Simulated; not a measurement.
```
! title: Ir-Rh-Ir stack of (111) layers: Migdal–Eliashberg transition temperature
! method: DFT PBEsol, scalar-relativistic, plane waves, PAW; PAW set soft_1
! program: unnamed code
! settings of one run: cutoff 420 eV, 12×12×1 k-mesh, Methfessel-Paxton occupations, smearing width 0.2 eV, 24×24×1 scattering mesh, 3×3×1 q-mesh, PAW set soft 1
! cost: 8 runs, 25 min in all on 4 threads of Arm Neoverse V2, shared host (the runs of this entry)
! notes: Values taken over the cell’s volume include its vacuum. The program’s warnings: symmetry narrowed by fft grid. No spin–orbit coupling, which matters for Ir. The structure is a hand-built model. By the run’s own test λ is not converged in the fine mesh: it moves by 8 % between the two finest, and by up to 23 % in the other runs. The run’s transport test calls it not converged in the mesh. μ* is a typed number, phonons are harmonic, and spin fluctuations are left out; at μ* = 0.13 McMillan’s formula turns 1 % in λ into about 4.4 % in Tc.
! meshes: q 3×3×1, k 12×12×1, scattering 24×24×1
! coupling constant λ: 0.537
! log mean phonon energy ħω_log: 16.1 meV
! Allen–Dynes Tc at μ* = 0.1: 3.05 K
! Allen–Dynes Tc at μ* = 0.13: 1.97 K
! anisotropic Eliashberg Tc at μ* = 0.1: 3.05 K
! anisotropic Eliashberg Tc at μ* = 0.13: 1.95 K
CELL_PARAMETERS angstrom
2.64488 0.00000 0.00000
-1.32244 2.29053 0.00000
0.00000 0.00000 32.57572
ATOMIC_POSITIONS crystal
Ir 0.00000 0.00000 0.16960
Rh 0.33333 0.66667 0.23619
Ir 0.66667 0.33333 0.30277
```

[Logs are printed without paths, hosts, clocks, repeated set-up lines and the standing remarks that a program may print on its own settings, such as how far it seeks lower states.]

[Hosts, paths, dates, database ids (printed as entryN), source tags and the programs' standing remarks are cut or masked in the printed files.]
